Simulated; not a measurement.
# 6-layer 1T-CaBr2 (AA) in a perpendicular field, part 2 of 3

Aim: how the 6-layer 1T-CaBr2 (AA) screens a field along its normal, and what the field does to its bands. A positive field points along +c.

Plane-wave DFT, PBE-D3(BJ), built-in PAW.

So far. Step 2 (Relaxing the slab): The lattice constant a goes from 4.270 to 4.214 Å.

### Step 3. Single point, field 0, start network

A sawtooth potential applies the field, turning back in the middle of the vacuum. With the dipole correction the typed value is the field outside the slab. The induced dipole is small, so the SCF threshold is tight.

The cell differs from the one that the last finished run ended in (c 99.244 → 52.389 Å).

input.yaml reads:

```yaml
crystal:
  lattice:
    - [4.2137582626, 0.0, 0.0]
    - [-2.1068791313, 3.6492217009, 0.0]
    - [0.0, 0.0, 52.3887804338]
  atoms:
    - { symbol: Br, position: [0.6666666667, 0.3333333333, 0.1717925083] }
    - { symbol: Ca, position: [0.0, 0.0, 0.2019239249] }
    - { symbol: Br, position: [0.3333333333, 0.6666666667, 0.2319129618] }
    - { symbol: Br, position: [0.6666666667, 0.3333333333, 0.2912871835] }
    - { symbol: Ca, position: [0.0, 0.0, 0.3212357686] }
    - { symbol: Br, position: [0.3333333333, 0.6666666667, 0.3511863478] }
    - { symbol: Br, position: [0.6666666667, 0.3333333333, 0.4104703789] }
    - { symbol: Ca, position: [0.0, 0.0, 0.4404228673] }
    - { symbol: Br, position: [0.3333333333, 0.6666666667, 0.4703740661] }
    - { symbol: Br, position: [0.6666666667, 0.3333333333, 0.5296259339] }
    - { symbol: Ca, position: [0.0, 0.0, 0.5595771327] }
    - { symbol: Br, position: [0.3333333333, 0.6666666667, 0.5895296211] }
    - { symbol: Br, position: [0.6666666667, 0.3333333333, 0.6488136522] }
    - { symbol: Ca, position: [0.0, 0.0, 0.6787642314] }
    - { symbol: Br, position: [0.3333333333, 0.6666666667, 0.7087128165] }
    - { symbol: Br, position: [0.6666666667, 0.3333333333, 0.7680870382] }
    - { symbol: Ca, position: [0.0, 0.0, 0.7980760751] }
    - { symbol: Br, position: [0.3333333333, 0.6666666667, 0.8282074917] }
kpoints:
  mp_grid: { grid: [12, 12, 1] }
  band_path:
    path: [[0, 0, 0], [0.5, 0, 0], [0.33333333, 0.33333333, 0], [0, 0, 0]]
    npoints: 16
hamiltonian:
  xc: pbe
  dispersion: d3bj
scf:
  occupations: { method: fermi_dirac, width: 0.02585 }
  convergence: { dr2_threshold: 1.0e-10 }
efield:
  axis: 3
  dipole_correction: true
  ramp_position: 0.97
  ramp_width: 0.06
  amplitude: 0
output:
  dos: { projected: true, e_range: [-6, 5] }
  write_potential: true
  write_density: true
  volumetric_format: npy
  elf: true
```

Command:

```console
$ dft run input.yaml --threads 4 --pin off --max-ram 16384MiB --backend cpu --events-out ev --progress --plain --runs-dir out
```

Numbers of over 12 decimals in the logs are rounded to 6 here.

Log:

```text
[...]
Crystal: 18 atoms, lattice volume = 805.579 Å³
Basis set: ecut = 420 eV, 15613 PW (Γ)
Bands: 90, of which v1, the nominal top of the filled ones, is band 72 counted from 1 (71 counted from 0)
Symmetry: 6 space group operations
k-points: 19 of 144 (time reversal used)
[...]
SCF iter   1: F=—  HF=-44340.502075 eV  |F-HF|=—  |Δ(HF+E_count)|=         —  Δρ=4.23e-4  dr2=3.39e-3  ethr=1.77e-3  p=0.000 e·Å  D=1.18e-14 V/Å  ΔV_dip=-0.00 eV  dr2_dipole=7.91e-8  V_vac-E_F(+/−)=4.98/4.98 eV  ⟨swp⟩=17.9  Hψ=12482  notcnv=0  defer=20
efield: sawtooth ramp at fractional position 0.9700 (set: `efield.ramp_position`, or a place that a band, a saddle search or an elastic batch's reference lends), width 0.0600; the density the first Hamiltonian is built on has a dipole p = 0.000 e·Å; the dipole correction subtracts the counter field D = 1.18e-14 V/Å, which shifts the + side's vacuum level by -0.00 eV against the − side's; the planar-averaged density in the ramp window peaks in size at 1.1e-5 e/Å³
[...]
SCF iter   2: F=—  HF=-44340.509811 eV  |F-HF|=—  |Δ(HF+E_count)|=   7.74e-3  Δρ=3.31e-4  dr2=1.98e-3  ethr=2.35e-6  p=0.000 e·Å  D=3.62e-5 V/Å  ΔV_dip=-0.00 eV  dr2_dipole=4.02e-8  V_vac-E_F(+/−)=4.99/4.99 eV  ⟨swp⟩=2.7  Hψ=3889  notcnv=0  defer=144
[...]
SCF iter  10: F=-44340.508935 eV  HF=-44340.508935 eV  |F-HF|=0.00e0  |Δ(HF+E_count)|=  4.37e-11  Δρ=3.28e-8  dr2=1.29e-11  ethr=1.00e-12  p=-0.000 e·Å  D=-1.41e-8 V/Å  ΔV_dip=0.00 eV  dr2_dipole=4.60e-16  V_vac-E_F(+/−)=5.00/5.00 eV  ⟨swp⟩=18.1  Hψ=8357  notcnv=0
SCF 1 converged in 10 iterations: F = -44340.508935 eV  dr2 = 1.29e-11
[...]
NSCF: frozen V_eff on 49 k-points
efield: sawtooth ramp at fractional position 0.9700 (kept from the solve that this one continues, or follows in the run), width 0.0600; the density the first Hamiltonian is built on has a dipole p = -0.000 e·Å; the dipole correction subtracts the counter field D = -1.41e-8 V/Å, which shifts the + side's vacuum level by +0.00 eV against the − side's; the planar-averaged density in the ramp window peaks in size at 1.2e-7 e/Å³
[...]
SCF converged after 10 iterations
Free energy (F): -44340.508935 eV
[...]
Internal energy: -44340.508935 eV  (E = F + TS)
E sigma→0 (E₀):  -44340.508935 eV
Fermi energy:    1.888297 eV
Dipole field:    D = 0.000000 V/Å  (p = 0.000000 e·Å, saw-weighted, corrected)
Work function:   Φ+ = 4.9989 eV   Φ− = 4.9989 eV
Levels:          The Fermi level and band energies are counted from a zero that moves with the ramp; work functions are not
[...]
--- Band table (eV; the first three rows and the last of 19) ---
  k-point 0: bands = [... 68 lower, -0.6738, -0.6738, -0.4882, -0.3454, 4.4163, 4.5222, 4.6794, 4.8360, ... 14 higher]
  k-point 1: bands = [... 68 lower, -0.7049, -0.6009, -0.4657, -0.3651, 4.6317, 4.7139, 4.8200, 4.8828, ... 14 higher]
  k-point 2: bands = [... 68 lower, -0.7004, -0.5963, -0.5108, -0.4522, 4.6689, 4.6918, 4.7250, 4.7632, ... 14 higher]
  k-point 18: bands = [... 68 lower, -1.0839, -1.0839, -1.0301, -1.0301, 5.1734, 5.2217, 5.2905, 5.3658, ... 14 higher]
```

Run time: 2.6 min. Hardware: 4 threads of Arm Neoverse V1, shared host; peak memory 3.3 GiB.

In the SCF lines HF is the Harris–Foulkes energy and dr2 the Hartree energy of the density residual, in eV; the loop may stop once dr2 is under the threshold and the program's other checks hold. Hψ counts applications of the Hamiltonian.

Numbers from this step:

```
dipole along the normal            : 1.21e-9 e·Å
gap along the path                 : 4.475 eV
smallest direct gap along the path : 4.762 eV
ionisation energy, upper face      : 7.233 eV
electron affinity, upper face      : 2.758 eV
gap, the smaller of path and mesh  : 4.475 eV
```

The electron's electrostatic potential energy less the Fermi level oscillates, so the rows of the table below give means over windows of 6.26 Å about each position, cut where the curve ends. Its maxima inside the range that stand out by 2 % of the span (Å: eV): 10.6: -5.16, 13.7: 0.876, 16.9: -5.20, 19.9: 0.858, 23.1: -5.20, 26.2: 0.851, 29.3: -5.20, 32.5: 0.858, 35.5: -5.20, 38.7: 0.876, 41.8: -5.16. Its minima: 9.9: -5.46, 11.2: -5.49, 16.2: -5.51, 17.5: -5.50, 22.4: -5.51, 23.7: -5.51, 28.7: -5.51, 30.0: -5.51, 34.9: -5.50, 36.2: -5.51, 41.2: -5.49, 42.5: -5.46.

Running mean over a fixed 2.8 Å (it still follows the layers) of the planar mean; the ramp of the sawtooth is left out. Electron's electrostatic potential energy less the Fermi level against z; means over each step:

```csv
z (Å),electron's electrostatic potential energy less the Fermi level (eV)
6.91,2.02
13.17,-2.75
19.43,-2.76
25.69,-2.76
31.95,-2.76
38.21,-2.75
44.47,0.378
```

The density of states has structure finer than the step of the table below, so its rows give means over 0.25 eV, whole bins alone (the curve runs from -6 to 2.85 eV). Peaks (eV: height): -4.290: 46.5, -4.180: 56.5, -4.070: 65.1, -3.740: 30.8, -3.380: 76.2, -3.160: 58.3, -3.110: 59.9.

Density of states against energy, zero at the Fermi level of the run, which the smearing sets inside the gap; means over each step:

energy (eV), density of states (states/eV a cell) and a bar:
```
    -5.00        0.0 
    -4.75        2.6 ##
    -4.50       25.7 ###############
    -4.25       36.7 ######################
    -4.00       22.6 #############
    -3.75       19.7 ############
    -3.50       44.4 ##########################
    -3.25       50.9 ##############################
    -3.00       48.3 ############################
    -2.75       30.8 ##################
    -2.50        7.4 ####
    -2.25        1.8 #
    -2.00        0.0 
    -1.75        0.0 
    -1.50        0.0 
    -1.25        0.0 
    -1.00        0.0 
    -0.75        0.0 
    -0.50        0.0 
    -0.25        0.0 
     0.00        0.0 
     0.25        0.0 
     0.50        0.0 
     0.75        0.0 
     1.00        0.0 
     1.25        0.0 
     1.50        0.0 
     1.75        0.0 
     2.00        0.0 
     2.25        1.6 #
     2.50       10.9 ######
```

Projected DOS per atom over height of the atomic layer and energy from the Fermi level. Layers: Br Ca Br Br Ca Br Br Ca Br Br Ca Br Br Ca Br Br Ca Br from below.

Ten even steps from '_' (0.00 states/eV) to '@' (4.63 states/eV), each cell a mean:
```
____________________________________
____________________________________
____________________________________
____________________________________
____________________________________
____________________________________
____________________________________
____________________________________
____________________________________
____________________________________
____________________________________
____________________________________
____________________________________
::__::::__::::__::::__::::__::::__::
##__####__####__####__####__####__##
@@__%%%%__%%%%__%%%%__%%%%__%%%%__@@
==__::--__----__----__----__--::__==
==__**==__==++__====__++==__==**__==
..__::::__::::__::::__::::__::::__..
____________________________________
____________________________________
____________________________________
```
Columns: height of the atomic layer (Å) from 9 to 43.4 (not evenly spaced); rows upwards: energy from the Fermi level (eV) from -5.96 to 2.86.

Electronic bands along the path, in eV, zero at the Fermi level of the run, which the smearing sets inside the gap:

```csv
point,band 69,band 70,band 71,band 72,band 73,band 74,band 75,band 76
Γ,-2.56,-2.56,-2.38,-2.23,2.53,2.63,2.79,2.95
halfway,-2.65,-2.59,-2.52,-2.47,2.58,2.61,2.65,2.70
M,-3.00,-2.91,-2.84,-2.80,2.24,2.27,2.32,2.37
halfway,-2.96,-2.95,-2.89,-2.86,2.68,2.70,2.73,2.77
K,-2.97,-2.97,-2.92,-2.92,3.29,3.33,3.40,3.48
halfway,-2.66,-2.62,-2.61,-2.60,2.97,2.97,2.98,2.99
Γ,-2.56,-2.56,-2.38,-2.23,2.53,2.63,2.79,2.95
```

Electrostatic potential energy in the ca plane at fractional y = 0.000, with atoms of Ca within 0.2 Å of it. With pseudopotentials it is smooth inside the atoms' cores, unlike the true potential.

Ten even steps from '0' (-42 eV) to '9' (7 eV), each cell a mean:
```
99999999999999999999986100168999999999862000
99999999999999999999987522578999999999875224
99999999999999999999998777889999999999988777
99999999999999999999999888899999999999999888
99999999999999999999999999999999999999999999
99999999999999999999999999999999999999999999
99999999999999999999999999999999999999999999
99999999999999999999998888889999999999998888
99999999999999999999998655689999999999987556
99999999999999999999986200378999999999873002
99999999999999999999985000058999999999861000
```
Columns run along c (16.0 Å, from fractional 0.03 to 0.34 of the cell; values clipped at the 3rd and 97th percentile), rows up along a (4.2 Å). Atoms in or near the plane, at fractional coordinates: Ca at (0.20, 0.00), Ca at (0.32, 0.00).

ELF in the ca plane at fractional y = 0.000, with atoms of Ca within 0.2 Å of it. It is the smooth field of the valence electrons, not physical close to the nuclei.

Values, 6 rows by 16 columns, each cell a mean:
```
0.00 0.00 0.00 0.00 0.00 0.00 0.02 0.05 0.64 0.74 0.07 0.03 0.01 0.05 0.45 0.81
0.00 0.00 0.00 0.00 0.00 0.03 0.27 0.45 0.18 0.18 0.41 0.24 0.08 0.45 0.22 0.20
0.00 0.00 0.00 0.00 0.00 0.11 0.54 0.75 0.37 0.28 0.75 0.45 0.17 0.73 0.54 0.15
0.00 0.00 0.00 0.00 0.00 0.09 0.50 0.73 0.31 0.22 0.71 0.41 0.15 0.70 0.48 0.12
0.00 0.00 0.00 0.00 0.00 0.02 0.17 0.30 0.26 0.32 0.26 0.16 0.05 0.30 0.21 0.39
0.00 0.00 0.00 0.00 0.00 0.00 0.01 0.03 0.71 0.79 0.08 0.01 0.01 0.02 0.52 0.83
```
Columns run along c (16.0 Å, from fractional 0.03 to 0.34 of the cell), rows up along a (4.2 Å). Atoms in or near the plane, at fractional coordinates: Ca at (0.20, 0.00), Ca at (0.32, 0.00).

Valence density in the ca plane at fractional y = 0.000, with atoms of Ca within 0.2 Å of it. It is the smooth field of the valence electrons, not physical close to the nuclei.

Ten steps, logarithmic in the rise over the least value, from '0' (0.0 e/Å³) to '9' (6.4 e/Å³), each cell a mean:
```
00000000000000000000014899841000000000147998
00000000000000000000113577531100000001125776
00000000000000000011112233221110000011122332
00000000000000000012222111122221000122221111
00000000000000000122332211223322101123322111
00000000000000000123332211223332101223332111
00000000000000000112332111123321101123322111
00000000000000000011222222222211000112222222
00000000000000000001112455421110000011123554
00000000000000000000014788731000000000136887
00000000000000000000015899851000000000148998
```
Columns run along c (16.0 Å, from fractional 0.03 to 0.34 of the cell), rows up along a (4.2 Å). Atoms in or near the plane, at fractional coordinates: Ca at (0.20, 0.00), Ca at (0.32, 0.00).

The gap is 4.47 eV, with the valence edge 7.23 eV and the conduction edge 2.76 eV under the upper vacuum level.

### Step 4. Single point, field 0.1 V/Å

input.yaml: that of step 3 with these lines changed.

```diff
@@ -40,5 +40,4 @@
   ramp_width: 0.06
-  amplitude: 0
+  amplitude: 0.1
 output:
-  dos: { projected: true, e_range: [-6, 5] }
   write_potential: true
@@ -46,2 +45 @@
   volumetric_format: npy
-  elf: true
```

Log:

```text
[...]
Crystal: 18 atoms, lattice volume = 805.579 Å³
Basis set: ecut = 420 eV, 15613 PW (Γ)
Bands: 90, of which v1, the nominal top of the filled ones, is band 72 counted from 1 (71 counted from 0)
Symmetry: 6 space group operations
k-points: 19 of 144 (time reversal used)
[...]
k-point 0: bands = [... 68 lower, -0.4236, -0.1885, -0.1885, -0.0846, 4.0709, 4.4092, 4.5163, 4.5163, ... 14 higher]
  k-point 1: bands = [... 68 lower, -0.3713, -0.3255, -0.2251, -0.0724, 4.2606, 4.4554, 4.5670, 4.5914, ... 14 higher]
  k-point 2: bands = [... 68 lower, -0.5317, -0.3444, -0.3223, -0.1099, 4.2245, 4.4288, 4.6361, 4.7929, ... 14 higher]
  k-point 18: bands = [... 68 lower, -0.9309, -0.8723, -0.6786, -0.6424, 4.7863, 4.9677, 4.9712, 5.0080, ... 14 higher]
[key lines of the parts left out:]
SCF converged after 11 iterations
Free energy (F): -44340.519604 eV
Fermi energy:    1.830217 eV
Dipole field:    D = 0.047932 V/Å  (p = 0.213387 e·Å, saw-weighted, corrected)
```

It took 2.7 min on 4 threads; peak memory 2.9 GiB; 11 min of CPU time.

The dipole is 0.213 e·Å, and the gap 3.780 eV.

### Step 5. Single point, field -0.1 V/Å

input.yaml: that of step 4 with these lines changed.

```diff
@@ -40,3 +40,3 @@
   ramp_width: 0.06
-  amplitude: 0.1
+  amplitude: -0.1
 output:
```

Log:

```text
[...]
Crystal: 18 atoms, lattice volume = 805.579 Å³
Basis set: ecut = 420 eV, 15613 PW (Γ)
Bands: 90, of which v1, the nominal top of the filled ones, is band 72 counted from 1 (71 counted from 0)
Symmetry: 6 space group operations
k-points: 19 of 144 (time reversal used)
[...]
k-point 0: bands = [... 68 lower, -0.4236, -0.1885, -0.1885, -0.0846, 4.0709, 4.4092, 4.5163, 4.5163, ... 14 higher]
  k-point 1: bands = [... 68 lower, -0.3713, -0.3255, -0.2251, -0.0724, 4.2606, 4.4554, 4.5670, 4.5914, ... 14 higher]
  k-point 2: bands = [... 68 lower, -0.5317, -0.3444, -0.3223, -0.1099, 4.2245, 4.4288, 4.6361, 4.7929, ... 14 higher]
  k-point 18: bands = [... 68 lower, -0.9309, -0.8723, -0.6786, -0.6424, 4.7863, 4.9677, 4.9712, 5.0080, ... 14 higher]
[key lines of the parts left out:]
SCF converged after 11 iterations
Free energy (F): -44340.519604 eV
Fermi energy:    1.830217 eV
Dipole field:    D = -0.047932 V/Å  (p = -0.213387 e·Å, saw-weighted, corrected)
```

It took 2.7 min on 4 threads; peak memory 2.9 GiB.

The dipole is -0.213 e·Å, and the gap 3.780 eV.

### Step 6. Single point, field 0.2 V/Å

input.yaml: that of step 5 with these lines changed.

```diff
@@ -40,3 +40,3 @@
   ramp_width: 0.06
-  amplitude: -0.1
+  amplitude: 0.2
 output:
```

Log:

```text
[...]
Crystal: 18 atoms, lattice volume = 805.579 Å³
Basis set: ecut = 420 eV, 15613 PW (Γ)
Bands: 90, of which v1, the nominal top of the filled ones, is band 72 counted from 1 (71 counted from 0)
Symmetry: 6 space group operations
k-points: 19 of 144 (time reversal used)
[...]
k-point 0: bands = [... 68 lower, -0.1065, 0.3356, 0.3356, 0.3425, 3.5746, 3.9970, 3.9970, 4.0953, ... 14 higher]
  k-point 1: bands = [... 68 lower, -0.0854, 0.1840, 0.2988, 0.3751, 3.7514, 3.9512, 4.0720, 4.2162, ... 14 higher]
  k-point 2: bands = [... 68 lower, -0.1888, 0.0026, 0.2013, 0.3645, 3.7079, 4.1128, 4.2734, 4.3230, ... 14 higher]
  k-point 18: bands = [... 68 lower, -0.5142, -0.4259, -0.2135, -0.1231, 4.2826, 4.4475, 4.4518, 4.6955, ... 14 higher]
[key lines of the parts left out:]
SCF converged after 11 iterations
Free energy (F): -44340.551613 eV
Fermi energy:    1.804952 eV
Dipole field:    D = 0.095873 V/Å  (p = 0.426820 e·Å, saw-weighted, corrected)
```

The job ended after 2.8 min (4 threads; peak memory 2.9 GiB).

The dipole is 0.427 e·Å, and the gap 2.818 eV.

(Continued in part 3 of 3.)

[Logs are printed without paths, hosts, clocks, repeated set-up lines and the standing remarks that a program may print on its own settings, such as how far it seeks lower states.]

[Hosts, paths, dates, database ids (printed as entryN), source tags and the programs' standing remarks are cut or masked in the printed files.]

[Maps of the electrostatic potential energy from the program leave out the sawtooth potential of an applied field or a dipole correction, so their vacuum need not be flat; planar profiles and work functions include it.]
